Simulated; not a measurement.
# TePb (Fm-3m) at temperature and pressure, part 2 of 3

Wanted: expansion, heat capacity and stiffness of TePb along isobars.

DFT RPBE, scalar-relativistic, plane waves, PAW.

So far. Step 2 (A first coarse run): The start is under 3.7 GPa at this level and looks like an insulator or semiconductor on this mesh.

**5. Tight relaxation**

The relaxation is repeated with tighter thresholds on force and stress, since phonons are sensitive to what is left; a change of mesh or smearing in the input moves the cell too.

input.yaml

```yaml
crystal:
  lattice:
    - [0.0, 3.3275889216, 3.3275889216]
    - [3.3275889216, 0.0, 3.3275889216]
    - [3.3275889216, 3.3275889216, 0.0]
  atoms:
    - { symbol: Te, position: [0.5, 0.5, 0.5] }
    - { symbol: Pb, position: [0.0, 0.0, 0.0] }
kpoints:
  mp_grid: { grid: [8, 8, 8] }
hamiltonian:
  xc: rpbe
scf:
  occupations: { method: fixed }
output:
  forces: true
  stress: true
  eigenvalues: true
relax:
  adjacent_minimum: "off"
  f_tol: 0.001
  max_steps: 60
  cell: { stress_tol: 0.01 }
```

The run is started by

```bash
$ dft run input.yaml --threads 4 --pin off --max-ram 8192MiB --backend cpu --events-out ev --progress --plain --runs-dir out
```

Numbers of over 12 decimals in the logs are rounded to 6 here.

The log of the run:

```text
[...]
Crystal: 2 atoms, lattice volume = 73.692 Å³
Basis set: ecut = 420 eV, 1459 PW (Γ), exchange–correlation on 64×64×64 points (8 copies of the dense FFT grid, shifted against one another)
Bands: 19, of which v1, the nominal top of the filled ones, is band 15 counted from 1 (14 counted from 0)
Symmetry: 48 space group operations
[...]
k-points: 29 of 512
[...]
k-point 28: bands = [... 11 lower, -0.1917, 4.3010, 4.3010, 7.2411, 9.2749, 12.6764, 12.6764, 14.2231]
--- Relaxed structure (1 steps of the walk, 1 accepted, 1 SCFs on fresh bases) ---
[...]
cell:  # Å, volume = 73.6918 Å³
    - [0.0, 3.3275889216, 3.3275889216]
    - [3.3275889216, 0.0, 3.3275889216]
    - [3.3275889216, 3.3275889216, 0.0]
  atoms:
    - { symbol: Te, position: [0.5, 0.5, 0.5] }
    - { symbol: Pb, position: [0.0, 0.0, 0.0] }
[key lines of the parts left out:]
SCF converged after 6 iterations
Free energy (F): -18911.351004 eV
Fermi energy:    7.475030 eV
P = ⅓ Tr σ = -0.0007 GPa (-0.007 kbar)
```

It took 1.6 s on 4 threads of Arm Neoverse V2, shared host; peak memory 0.39 GiB; 5.3 s of CPU time.

Little changed from the start: no atom moved by 0.005 Å and no cell edge by 0.1 %.

Numbers from this step:

| Item | Value |
| --- | --- |
| pressure | -7.03e-4 GPa |

The residual pressure is -7.0e-4 GPa, small enough for phonons.

**6. A faulty attempt**

This input was changed on purpose, to see how the program answers.

input.yaml, the sections that differ from step 5:

```yaml
scf:
  occupations: { method: fixed }
  max_iter: 50
output:
  eigenvalues: true
phonons:
  method: dfpt
  qmesh: [4, 4, 4]
  thermal_expansion: { pressure: "5 eV" }
# crystal, kpoints, hamiltonian: as in step 5
# relax: removed
```

The log of the run:

```text
Error: YAML parse error: error: line 21 column 34: expected [pressure], got [energy] (`eV`)
  --> <input>:21:34
   |
19 |   method: dfpt
20 |   qmesh: [4, 4, 4]
21 |   thermal_expansion: { pressure: "5 eV" }
   |                                  ^ expected [pressure], got [energy] (`eV`)
```

Run time: 0.02 s. Hardware: 4 threads; peak memory 0.022 GiB.

The program refused the input before any cycle.

The program's message: “Error: YAML parse error: error: line 21 column 34: expected [pressure], got [energy] (`eV`)
  --> <input>:21:34
   |
19 |   method: dfpt
20 |   qmesh: [4, 4, 4]
21 |   thermal_expansion: { pressure: " …”

The fault put into the input: a pressure in the wrong unit.

**7. Relaxation under pressure, pressure 5 GPa**

The study at pressure needs a start near its own equilibrium, so the cell is first relaxed to that pressure.

input.yaml, the sections that differ from step 6:

```yaml
scf:
  occupations: { method: fixed }
output:
  forces: true
  stress: true
  eigenvalues: true
relax:
  adjacent_minimum: "off"
  f_tol: 0.001
  max_steps: 60
  cell: { stress_tol: 0.05, p_target: 5.0 }
# crystal, kpoints, hamiltonian: as in step 6
# phonons: removed
```

The log of the run:

```text
[...]
Crystal: 2 atoms, lattice volume = 73.692 Å³
Basis set: ecut = 420 eV, 1459 PW (Γ), exchange–correlation on 64×64×64 points (8 copies of the dense FFT grid, shifted against one another)
Bands: 19, of which v1, the nominal top of the filled ones, is band 15 counted from 1 (14 counted from 0)
Symmetry: 48 space group operations
[...]
k-points: 29 of 512
[...]
k-point 28: bands = [... 11 lower, 1.1822, 5.2691, 5.2691, 8.8154, 10.9109, 14.4892, 14.4892, 16.1812]
--- Relaxed structure (4 steps of the walk, 4 accepted, 1 SCFs on fresh bases) ---
[...]
cell:  # Å, volume = 65.7945 Å³
    - [0, 3.204202, 3.204202]
    - [3.204202, 0, 3.204202]
    - [3.204202, 3.204202, 0]
  atoms:
    - { symbol: Te, position: [0.5, 0.5, 0.5] }
    - { symbol: Pb, position: [0, 0, 0] }
[key lines of the parts left out:]
SCF converged after 6 iterations
Free energy (F): -18911.240641 eV
Fermi energy:    9.242174 eV
P = ⅓ Tr σ = 4.9738 GPa (49.738 kbar)
```

Run time: 3.4 s. Hardware: 4 threads; peak memory 0.39 GiB; 12 s of CPU time.

Relaxation path:

| step | energy less that of the first step (eV) | largest force component (eV/Å) | pressure (GPa) | volume (Å³) |
| --- | --- | --- | --- | --- |
| 1 | 0.0000 | 0.0000 | 0.00 | 73.69 |
| 2 | 0.1982 | 0.0000 | 7.16 | 63.43 |
| 3 | 0.0970 | 0.0000 | 4.64 | 66.21 |
| 4 | 0.1095 | 0.0000 | 4.98 | 65.79 |
| 5* | 0.1104 | 0.0000 | 4.97 | 65.79 |

Relaxation steps marked * repeat the geometry before them on a plane-wave basis chosen anew for their cell, so energy and pressure can jump there.

The run keeps the 48 symmetry operations that it works with, so distortions that break them were not tested.

| conventional cell, symmetrised | before | after | change |
| --- | --- | --- | --- |
| a (Å) | 6.655 | 6.408 | -3.7 % |
| b (Å) | 6.655 | 6.408 | -3.7 % |
| c (Å) | 6.655 | 6.408 | -3.7 % |
| volume (Å³/atom) | 36.85 | 32.90 | -10.7 % |

Final coordinates:

```cif
data_structure
_symmetry_space_group_name_H-M 'P 1'
_symmetry_Int_Tables_number 1
_cell_length_a 4.5314
_cell_length_b 4.5314
_cell_length_c 4.5314
_cell_angle_alpha 60.000
_cell_angle_beta 60.000
_cell_angle_gamma 60.000
_cell_volume 65.79
loop_
_atom_site_label
_atom_site_type_symbol
_atom_site_fract_x
_atom_site_fract_y
_atom_site_fract_z
_atom_site_occupancy
Te1 Te 0.50000 0.50000 0.50000 1
Pb2 Pb 0.00000 0.00000 0.00000 1
```

This step gave:

| Property | Result |
| --- | --- |
| pressure | 4.974 GPa |
| gap on the k-mesh | 0.7365 eV |
| volume per atom | 32.90 Å³ |

The cell shrank by 10.7 % in volume.

**8. Phonons on strained cells**

The study relaxes the crystal at several strains, solves the phonons on some of them and minimises the free energy at each temperature (static energy, vibrations, the electrons in a metal, and PV under a set pressure); the q-mesh sets how far the force constants reach.

input.yaml

```yaml
crystal:
  lattice:
    - [0.0, 3.204202059, 3.204202059]
    - [3.204202059, 0.0, 3.204202059]
    - [3.204202059, 3.204202059, 0.0]
  atoms:
    - { symbol: Te, position: [0.5, 0.5, 0.5] }
    - { symbol: Pb, position: [0.0, 0.0, 0.0] }
kpoints:
  mp_grid: { grid: [8, 8, 8] }
hamiltonian:
  xc: rpbe
scf:
  occupations: { method: fixed }
output:
  eigenvalues: true
phonons:
  method: dfpt
  qmesh: [4, 4, 4]
  temperatures: { t_max: 800.0, t_step: 50 }
  thermal_expansion: { pressure: 5.0 }
```

The log of the run:

```text
[...]
Crystal: 2 atoms, lattice volume = 65.795 Å³
Basis set: ecut = 487.2 eV, 1639 PW (Γ), exchange–correlation on 72×72×72 points (8 copies of the dense FFT grid, shifted against one another)
Bands: 19, of which v1, the nominal top of the filled ones, is band 15 counted from 1 (14 counted from 0)
Symmetry: 48 space group operations
[...]
k-points: 29 of 512
[...]
SCF iter   1: F=—  HF=-18911.244098 eV  |F-HF|=—  |Δ(HF+E_count)|=         —  Δρ=1.90e-3  dr2=1.95e-3  ethr=1.77e-3  ⟨swp⟩=5.0  Hψ=2329  notcnv=0  defer=47
[...]
SCF iter   8: F=-18911.241942 eV  HF=-18911.241942 eV  |F-HF|=7.28e-12  |Δ(HF+E_count)|=  5.42e-10  Δρ=1.46e-7  dr2=1.33e-11  ethr=1.00e-12  ⟨swp⟩=10.1  Hψ=3722  notcnv=0
SCF 1 converged in 8 iterations: F = -18911.241942 eV  dr2 = 1.33e-11
[...]
relax step   1: F+E_penalty+E_count = -18911.24194204 eV  Δ(F+E_penalty+E_count) = +0.000e0 eV  max|allowed force component| = 7.783e-29 eV/Å  Δτ_max = 0.0000 Å  (8 SCF iters, accepted)
SCF converged after 8 iterations
Free energy (F): -18911.241942 eV
[...]
Internal energy: -18911.241942 eV  (E = F + TS)
E sigma→0 (E₀):  -18911.241942 eV
Fermi energy:    9.241992 eV
[...]
--- Stress (GPa, compression-positive) ---
        4.973019      -0.000000      -0.000000
       -0.000000       4.973019       0.000000
       -0.000000       0.000000       4.973019
  P = ⅓ Tr σ = 4.9730 GPa (49.730 kbar)
--- Band table (eV; the first three rows and the last of 29) ---
  k-point 0: bands = [... 11 lower, 3.7395, 7.7675, 7.7675, 7.7675, 13.3669, 13.3669, 13.3669, 15.0013]
  k-point 1: bands = [... 11 lower, 3.2568, 7.8085, 7.8085, 8.0495, 12.5795, 12.7404, 12.7404, 14.8615]
  k-point 2: bands = [... 11 lower, 2.2021, 7.9357, 7.9357, 8.5498, 11.3858, 11.6756, 11.6756, 15.2054]
  k-point 28: bands = [... 11 lower, 1.1820, 5.2690, 5.2690, 8.8152, 10.9108, 14.4891, 14.4891, 16.1810]
── thermal expansion: 3 new cells, 3 in all ──
thermal expansion: relaxation of cell 2
thermal expansion: relaxation of cell 3
── thermal expansion: 2 new cells, 5 in all ──
thermal expansion: relaxation of cell 4
thermal expansion: lower-state search of cell 4
thermal expansion: electrons of cell 4
thermal expansion: phonons of cell 4
thermal expansion: relaxation of cell 5
thermal expansion: electrons of cell 1
thermal expansion: electrons of cell 2
thermal expansion: electrons of cell 3
thermal expansion: electrons of cell 5
thermal expansion: phonons of cell 5
── thermal expansion: 5 new cells, 10 in all ──
thermal expansion: relaxation of cell 6
thermal expansion: relaxation of cell 7
thermal expansion: relaxation of cell 8
thermal expansion: relaxation of cell 9
thermal expansion: relaxation of cell 10
thermal expansion: electrons of cell 6
thermal expansion: electrons of cell 7
thermal expansion: electrons of cell 8
thermal expansion: electrons of cell 9
thermal expansion: electrons of cell 10
thermal expansion: phonons of cell 6
thermal expansion: phonons of cell 7
--- Relaxed structure (1 steps of the walk, 1 accepted, 0 SCFs on fresh bases) ---
  F+E_penalty+E_count = -18911.24194204 eV   max|allowed force component| = 7.783e-29 eV/Å
  atoms:
    - { symbol: Te, position: [0.500000, 0.500000, 0.500000] }
    - { symbol: Pb, position: [0.0, 0.0, 0.0] }
--- Thermal expansion: 10 cells in 3 rounds, 5 GPa ---
  no lower state was reached at cell 4
  without vibrations: a 4.53069, b 4.53069, c 4.53069 Å, V 65.7624 Å³, B 55.30 GPa
  at 0 K: a 4.53420, b 4.53420, c 4.53420 Å, V 65.9156 Å³, B 54.86 GPa
  zero-point expansion: a +0.078, b +0.078, c +0.078, V +0.233 %
      T/K        a/Å        b/Å        c/Å       V/Å³ | expansion of a, b, c, V (1e-6/K)   | that of V in the mean from 25 °C | C_P, C_V (J/mol K of the cell) | B_T, B_S (GPa)
     0.00    4.53420    4.53420    4.53420    65.9156 |    0.00    0.00    0.00    0.00 |   31.97 |     0.000     0.000 |    54.86    54.86
   100.00    4.53715    4.53715    4.53715    66.0443 |   11.30   11.30   11.30   33.90 |   38.34 |    45.121    44.875 |    53.84    54.13
   200.00    4.54274    4.54274    4.54274    66.2884 |   12.95   12.95   12.95   38.85 |   40.03 |    49.194    48.564 |    52.33    53.01
   298.15    4.54870    4.54870    4.54870    66.5499 |   13.76   13.76   13.76   41.27 |       - |    50.325    49.292 |    50.76    51.83
   350.00    4.55199    4.55199    4.55199    66.6945 |   14.15   14.15   14.15   42.44 |   41.90 |    50.720    49.457 |    49.90    51.17
   450.00    4.55861    4.55861    4.55861    66.9858 |   14.92   14.92   14.92   44.76 |   43.13 |    51.381    49.629 |    48.16    49.86
   550.00    4.56561    4.56561    4.56561    67.2948 |   15.78   15.78   15.78   47.34 |   44.44 |    52.031    49.717 |    46.32    48.48
   650.00    4.57304    4.57304    4.57304    67.6239 |   16.76   16.76   16.76   50.29 |   45.87 |    52.740    49.769 |    44.37    47.02
   750.00    4.58097    4.58097    4.58097    67.9763 |   17.92   17.92   17.92   53.75 |   47.43 |    53.558    49.806 |    42.30    45.48
   800.00    4.58515    4.58515    4.58515    68.1625 |   18.57   18.57   18.57   55.71 |   48.28 |    54.023    49.823 |    41.21    44.68
  the static fit leaves 0.001 meV an atom of the energies and, of the stresses, 0.000 GPa of each cell's largest along a strain (root mean squares over the cells), whose Pulay part it has at -0.005 GPa
  vibrations' free energy: its fit passes through its cells
  the electrons' free energy at temperature is in it; its fit leaves 0.0000 meV an atom at the most
  free energies summed between the sampled wave vectors
  estimated error of the fitted expansion in any direction: up to 0.078e-6/K, at 800 K, with few degrees of freedom (an estimate, not a bound: it was exceeded on models of known expansion)
  by sums over the sampled wave vectors an expansion of the volume parts by up to 1.87e-6/K
  by a static energy of one degree less an expansion of the volume parts by up to 0.06e-6/K
  band gaps on the cells' k-points are 0.660 to 0.881 eV
```

Run time: 20 min. Hardware: 4 threads; peak memory 2 GiB; 77 min of CPU time.

Numbers from this step:

```
pressure                                         : 4.973 GPa
gap on the k-mesh                                : 0.7366 eV
volume expansion coefficient at 298 K            : 41.27 1e-6/K
C_P at 298 K                                     : 25.16 J/mol-atom/K
entropy at 298 K                                 : 53.29 J/mol-atom/K
isothermal bulk modulus at 298 K                 : 50.76 GPa
Grüneisen parameter at 298 K                     : 1.703
volume at 298 K                                  : 33.27 Å³/atom
principal linear expansion coefficients at 298 K : 13.76, 13.76, 13.76 1e-6/K
```

Strained cells of the study; zero-point energy where phonons were solved; the pressures are stresses at a fixed cutoff and can carry an offset from the finite basis. Expansion cells, by row:

| cell | \|a\| (Å) | \|b\| (Å) | \|c\| (Å) | V (Å³/atom) | E - E_lowest (meV/atom) | pressure, compression positive (GPa) | gap (eV) | zero-point energy (meV/atom) |
| --- | --- | --- | --- | --- | --- | --- | --- | --- |
| 1 | 4.531 | 4.531 | 4.531 | 32.9 | 46.01 | 4.968 | 0.7366 | - |
| 2 | 4.568 | 4.568 | 4.568 | 33.69 | 24.5 | 3.711 | 0.7924 | - |
| 3 | 4.495 | 4.495 | 4.495 | 32.12 | 73.42 | 6.353 | 0.6767 | - |
| 4 | 4.531 | 4.531 | 4.531 | 32.89 | 46.3 | 4.984 | 0.7359 | 13.95 |
| 5 | 4.554 | 4.554 | 4.554 | 33.38 | 32.12 | 4.182 | 0.7713 | 13.56 |
| 6 | 4.576 | 4.576 | 4.576 | 33.87 | 20.56 | 3.454 | 0.804 | 13.17 |
| 7 | 4.598 | 4.598 | 4.598 | 34.37 | 10.84 | 2.757 | 0.8358 | 12.78 |
| 8 | 4.486 | 4.486 | 4.486 | 31.92 | 81.68 | 6.741 | 0.6602 | - |
| 9 | 4.508 | 4.508 | 4.508 | 32.4 | 62.79 | 5.836 | 0.6988 | - |
| 10 | 4.632 | 4.632 | 4.632 | 35.14 | 0 | 1.789 | 0.8806 | - |

Quasi-harmonic; a, b, c are the run's own cell vectors. Expansion, by row:

| T (K) | a (Å) | b (Å) | c (Å) | alpha (deg) | beta (deg) | gamma (deg) | cell volume (Å³/cell) | alpha_a (1e-6/K) | alpha_b (1e-6/K) | alpha_c (1e-6/K) | alpha_V (1e-6/K) | C_P (J/mol-atom/K) | C_V (J/mol-atom/K) | S (J/mol-atom/K) | B_T (GPa) | B_S (GPa) | Grueneisen | extrapolation | fit error (1e-6/K) |
| --- | --- | --- | --- | --- | --- | --- | --- | --- | --- | --- | --- | --- | --- | --- | --- | --- | --- | --- | --- |
| 0 | 4.534 | 4.534 | 4.534 | 60 | 60 | 60 | 65.92 | 0 | 0 | 0 | 0 | 0 | 0 | 0 | 54.86 | 54.86 | - | 0 | 0 |
| 50 | 4.535 | 4.535 | 4.535 | 60 | 60 | 60 | 65.95 | 7.77 | 7.77 | 7.77 | 23.3 | 17.03 | 17 | 12.89 | 54.53 | 54.62 | 1.484 | 0 | 0.01 |
| 100 | 4.537 | 4.537 | 4.537 | 60 | 60 | 60 | 66.04 | 11.3 | 11.3 | 11.3 | 33.9 | 22.56 | 22.44 | 26.88 | 53.84 | 54.13 | 1.617 | 0 | 0.01 |
| 150 | 4.54 | 4.54 | 4.54 | 60 | 60 | 60 | 66.16 | 12.37 | 12.37 | 12.37 | 37.12 | 24 | 23.78 | 36.35 | 53.1 | 53.58 | 1.651 | 0 | 0.01 |
| 200 | 4.543 | 4.543 | 4.543 | 60 | 60 | 60 | 66.29 | 12.95 | 12.95 | 12.95 | 38.85 | 24.6 | 24.28 | 43.35 | 52.33 | 53.01 | 1.671 | 0 | 0.01 |
| 250 | 4.546 | 4.546 | 4.546 | 60 | 60 | 60 | 66.42 | 13.38 | 13.38 | 13.38 | 40.15 | 24.93 | 24.52 | 48.88 | 51.54 | 52.42 | 1.688 | 0 | 0.01 |
| 298.1 | 4.549 | 4.549 | 4.549 | 60 | 60 | 60 | 66.55 | 13.76 | 13.76 | 13.76 | 41.27 | 25.16 | 24.65 | 53.29 | 50.76 | 51.83 | 1.703 | 0 | 0.01 |
| 300 | 4.549 | 4.549 | 4.549 | 60 | 60 | 60 | 66.56 | 13.77 | 13.77 | 13.77 | 41.31 | 25.17 | 24.65 | 53.45 | 50.73 | 51.8 | 1.704 | 0 | 0.01 |
| 350 | 4.552 | 4.552 | 4.552 | 60 | 60 | 60 | 66.69 | 14.15 | 14.15 | 14.15 | 42.44 | 25.36 | 24.73 | 57.34 | 49.9 | 51.17 | 1.72 | 0 | 0.02 |
| 400 | 4.555 | 4.555 | 4.555 | 60 | 60 | 60 | 66.84 | 14.53 | 14.53 | 14.53 | 43.58 | 25.53 | 24.78 | 60.74 | 49.04 | 50.53 | 1.736 | 0 | 0.02 |
| 450 | 4.559 | 4.559 | 4.559 | 60 | 60 | 60 | 66.99 | 14.92 | 14.92 | 14.92 | 44.76 | 25.69 | 24.82 | 63.75 | 48.16 | 49.86 | 1.752 | 0 | 0.02 |
| 500 | 4.562 | 4.562 | 4.562 | 60 | 60 | 60 | 67.14 | 15.34 | 15.34 | 15.34 | 46.01 | 25.85 | 24.84 | 66.47 | 47.26 | 49.18 | 1.77 | 0 | 0.02 |
| 550 | 4.566 | 4.566 | 4.566 | 60 | 60 | 60 | 67.29 | 15.78 | 15.78 | 15.78 | 47.34 | 26.02 | 24.86 | 68.94 | 46.32 | 48.48 | 1.788 | 0 | 0.03 |
| 600 | 4.569 | 4.569 | 4.569 | 60 | 60 | 60 | 67.46 | 16.25 | 16.25 | 16.25 | 48.76 | 26.19 | 24.87 | 71.21 | 45.36 | 47.76 | 1.806 | 0 | 0.05 |
| 650 | 4.573 | 4.573 | 4.573 | 60 | 60 | 60 | 67.62 | 16.76 | 16.76 | 16.76 | 50.29 | 26.37 | 24.88 | 73.31 | 44.37 | 47.02 | 1.826 | 0 | 0.05 |
| 700 | 4.577 | 4.577 | 4.577 | 60 | 60 | 60 | 67.8 | 17.32 | 17.32 | 17.32 | 51.95 | 26.57 | 24.89 | 75.28 | 43.35 | 46.26 | 1.847 | 0 | 0.05 |
| 750 | 4.581 | 4.581 | 4.581 | 60 | 60 | 60 | 67.98 | 17.92 | 17.92 | 17.92 | 53.75 | 26.78 | 24.9 | 77.12 | 42.3 | 45.48 | 1.869 | 0 | 0.04 |
| 800 | 4.585 | 4.585 | 4.585 | 60 | 60 | 60 | 68.16 | 18.57 | 18.57 | 18.57 | 55.71 | 27.01 | 24.91 | 78.85 | 41.21 | 44.68 | 1.891 | 0 | 0.08 |

The expansion coefficient by temperature; values in 1e-6/K:

| temperature (K) | volume | principal 1 |
| --- | --- | --- |
| 0 | 0 | 0 |
| 50 | 23.3 | 7.77 |
| 100 | 33.9 | 11.3 |
| 150 | 37.1 | 12.4 |
| 200 | 38.9 | 12.9 |
| 250 | 40.1 | 13.4 |
| 298 | 41.3 | 13.8 |
| 300 | 41.3 | 13.8 |
| 350 | 42.4 | 14.2 |
| 400 | 43.6 | 14.5 |
| 450 | 44.8 | 14.9 |
| 500 | 46.0 | 15.3 |
| 550 | 47.3 | 15.8 |
| 600 | 48.8 | 16.2 |
| 650 | 50.3 | 16.8 |
| 700 | 52.0 | 17.3 |
| 750 | 53.8 | 17.9 |
| 800 | 55.7 | 18.6 |

At 298 K the volume expansion is 41.3 × 10⁻⁶/K and B_T is 50.8 GPa. The program raised the cutoff to 487.2 eV by itself: with no cutoff typed, the study takes about 1.16 times the default for its relaxations and scales it with the volume for the phonons.

[end of part 2 of 3]

[Logs are printed without paths, hosts, clocks, repeated set-up lines and the standing remarks that a program may print on its own settings, such as how far it seeks lower states.]

[Hosts, paths, dates, database ids (printed as entryN), source tags and the programs' standing remarks are cut or masked in the printed files.]

[A step with changed settings may run another functional than the one named; its input shows which.]
